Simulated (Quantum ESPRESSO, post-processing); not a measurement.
# 1T-HfS2, 1 layer, stepped through the share of short-range exact exchange, part 3 of 3

Aim: how the results for 1T-HfS2, 1 layer change with the share of short-range exact exchange.

Quantum ESPRESSO 7.5; plane-wave DFT, PBE, SG15 norm-conserving pseudopotentials.

So far. Step 2 (Relaxing cell and ions of the reference):  The last row is no step: it is a fresh SCF in the final cell with a new plane-wave basis, +0 meV from the row before.

## (7) Ground state, 0.4

Level of this step: plane-wave DFT, screened hybrid with 0.4 exact exchange, SG15 norm-conserving pseudopotentials (Quantum ESPRESSO 7.5). input_dft overrides the functional of the files.

The input, m6.scf.in:

```
&control
  prefix = 'm6.scf'
  outdir = './out'
  pseudo_dir = './pseudo'
  calculation = 'scf'
  tprnfor = .true.
/
&system
  ibrav = 0
  nat = 3
  ntyp = 2
  ecutwfc = 60
  ecutrho = 240
  occupations = 'fixed'
  nbnd = 22
  input_dft = 'hse'
  exx_fraction = 0.4
  nqx1 = 3
  nqx2 = 3
  nqx3 = 1
  ecutfock = 60
/
&electrons
  conv_thr = 1e-08
  mixing_beta = 0.6
  electron_maxstep = 120
/
ATOMIC_SPECIES
  S   32.0600  S_ONCV_PBE-1.2.upf
  Hf  178.4900  Hf_ONCV_PBE-1.2.upf
CELL_PARAMETERS angstrom
  3.65378167500000 0.00000000000000 0.00000000000000
  -1.82689083700000 3.16426775000000 0.00000000000000
  0.00000000000000 0.00000000000000 18.21215919100000
ATOMIC_POSITIONS crystal
  S   0.666666666700 0.333333333300 0.420761194700
  Hf  0.000000000000 0.000000000000 0.500000000000
  S   0.333333333300 0.666666666700 0.579238805300
K_POINTS automatic
  9 9 1 0 0 0
```

Launch:

```sh
OMP_NUM_THREADS=1 mpirun -n 4 pw.x -nk 4 -in m6.scf.in > m6.scf.out
```

Log:

```text
[banner, memory and clock lines left out]
Program PWSCF v.7.5 starts
[...]
Message from routine setup:
[...]
number of electrons       =        38.00
     number of Kohn-Sham states=           22
     kinetic-energy cutoff     =      60.0000  Ry
     charge density cutoff     =     240.0000  Ry
[...]
number of k points=    12
[...]
Dense  grid:    89041 G-vectors     FFT dimensions: (  36,  36, 180)
[...]
negative rho (up, down):  2.100E-04 0.000E+00
     Starting wfcs are random
[...]
negative rho (up, down):  1.762E-05 0.000E+00
[...]
estimated scf accuracy    <       0.35671495 Ry
[...]
negative rho (up, down):  9.754E-06 0.000E+00
[...]
estimated scf accuracy    <       0.45571624 Ry
[...]
negative rho (up, down):  3.227E-06 0.000E+00
[...]
estimated scf accuracy    <       0.01411995 Ry
[...]
estimated scf accuracy    <       0.00323701 Ry
[...]
estimated scf accuracy    <       0.00041375 Ry
[...]
estimated scf accuracy    <       0.00002471 Ry
[...]
estimated scf accuracy    <       0.00001839 Ry
[...]
estimated scf accuracy    <       0.00000082 Ry
[...]
estimated scf accuracy    <       0.00000049 Ry
[...]
estimated scf accuracy    <       0.00000025 Ry
[...]
highest occupied, lowest unoccupied level (ev):    -1.0929    0.2264
!    total energy              =    -488.68526087 Ry
     estimated scf accuracy    <          8.0E-10 Ry
     convergence has been achieved in  11 iterations
[...]
estimated scf accuracy    <       0.00241687 Ry
[...]
estimated scf accuracy    <       0.00022353 Ry
[...]
estimated scf accuracy    <       0.00007295 Ry
[...]
estimated scf accuracy    <       0.00000302 Ry
[...]
estimated scf accuracy    <       0.00000012 Ry
[...]
highest occupied, lowest unoccupied level (ev):    -2.0765    0.2297
!    total energy              =    -486.54156891 Ry
     estimated scf accuracy    <          4.1E-09 Ry
     convergence has been achieved in   6 iterations
[...]
estimated scf accuracy    <       0.00009031 Ry
[...]
estimated scf accuracy    <       0.00003744 Ry
[...]
estimated scf accuracy    <       0.00000257 Ry
[...]
estimated scf accuracy    <       0.00000009 Ry
[...]
estimated scf accuracy    <       0.00000001 Ry
[...]
highest occupied, lowest unoccupied level (ev):    -2.0941    0.2621
!    total energy              =    -486.54428712 Ry
     estimated scf accuracy    <          1.6E-10 Ry
     convergence has been achieved in   6 iterations
[...]
estimated scf accuracy    <       0.00001931 Ry
[...]
estimated scf accuracy    <       0.00001076 Ry
[...]
estimated scf accuracy    <       0.00000028 Ry
[...]
estimated scf accuracy    <       0.00000002 Ry
[...]
highest occupied, lowest unoccupied level (ev):    -2.0959    0.2750
!    total energy              =    -486.54448804 Ry
     estimated scf accuracy    <          1.2E-09 Ry
     convergence has been achieved in   5 iterations
[...]
estimated scf accuracy    <       0.00000360 Ry
[...]
estimated scf accuracy    <       0.00000200 Ry
[...]
estimated scf accuracy    <       0.00000005 Ry
[...]
highest occupied, lowest unoccupied level (ev):    -2.0960    0.2801
!    total energy              =    -486.54451830 Ry
     estimated scf accuracy    <          3.6E-09 Ry
     convergence has been achieved in   4 iterations
[...]
estimated scf accuracy    <       0.00000059 Ry
[...]
estimated scf accuracy    <       0.00000032 Ry
[...]
highest occupied, lowest unoccupied level (ev):    -2.0963    0.2819
!    total energy              =    -486.54452357 Ry
     estimated scf accuracy    <          9.3E-09 Ry
     convergence has been achieved in   3 iterations
[...]
estimated scf accuracy    <       0.00000008 Ry
[...]
estimated scf accuracy    <       0.00000002 Ry
[...]
highest occupied, lowest unoccupied level (ev):    -2.0962    0.2830
!    total energy              =    -486.54452452 Ry
     estimated scf accuracy    <          2.5E-09 Ry
     convergence has been achieved in   3 iterations
[...]
estimated scf accuracy    <       0.00000001 Ry
[...]
highest occupied, lowest unoccupied level (ev):    -2.0962    0.2835
!    total energy              =    -486.54452470 Ry
     estimated scf accuracy    <          7.2E-10 Ry
     convergence has been achieved in   2 iterations
[...]
highest occupied, lowest unoccupied level (ev):    -2.0962    0.2835
!    total energy              =    -486.54452473 Ry
     estimated scf accuracy    <          5.4E-09 Ry
     convergence has been achieved in   1 iterations
[...]
!!   total energy              =    -486.54452474 Ry
[...]
Total force =     0.035004     Total SCF correction =     0.000072
[...]
```

The job ended after 3.2 min (4 MPI ranks of Arm Neoverse V1, shared host; peak memory 4.2 GiB).

This step gave:

- free energy: -6619.7755 eV
- valence top, on the run's zero: -2.096 eV
- conduction bottom, on the run's zero: 0.2835 eV
- gap by band count: 2.380 eV

## (8) The series side by side

The series in one table:

```csv
"the share of short-range exact exchange (0.25 is HSE06, 0 is PBE)",gap on the mesh (eV),vacuum level over the valence top (eV)
0,1.319,6.413
0.1,1.577,6.658
0.15,1.708,6.781
0.2,1.84,6.905
0.25,1.973,7.03
0.3,2.108,7.155
0.4,2.38,7.406
```

## (9) Worked from the printed numbers

A line through all members has gap = 1.313 + 2.652 α eV and misses single members by up to 0.006 eV; a gap of 1.82 eV, 0.5 above the first member's, would need α = (1.82 − 1.313)/2.652 = 0.19.

## (10) Results

```yaml
gap_at_a_share_of_0p25_hse06: 1.97 eV
gap_on_the_mesh_at_0_and_at_0p4: 1.32, 2.38 eV
vacuum_level_over_the_valence_top_at_0_and_at_0p4: 6.41, 7.41 eV
```

In words: The series holds 7 members; gap at a share of 0.25 (HSE06): 1.97 eV. From 0 to 0.4 the gap on the mesh rises from 1.32 to 2.38 eV. From 0 to 0.4 the vacuum level over the valence top rises from 6.41 to 7.41 eV. The valence top sinks by 2.48 eV and the gap opens by 2.65 eV per unit share, so the valence top carries 94 % of the opening. Gaps are those of the mesh; no spin-orbit coupling; the q mesh was not tested; the geometry stays that of PBE.

[Logs are printed without paths, hosts, clocks, repeated set-up lines and the standing remarks that a program may print on its own settings, such as how far it seeks lower states.]

[Hosts, paths, dates, database ids (printed as entryN), source tags and the programs' standing remarks are cut or masked in the printed files.]

[Maps of the electrostatic potential energy from the unnamed code leave out the sawtooth potential of an applied field or a dipole correction, so their vacuum need not be flat; planar profiles and work functions include it.]
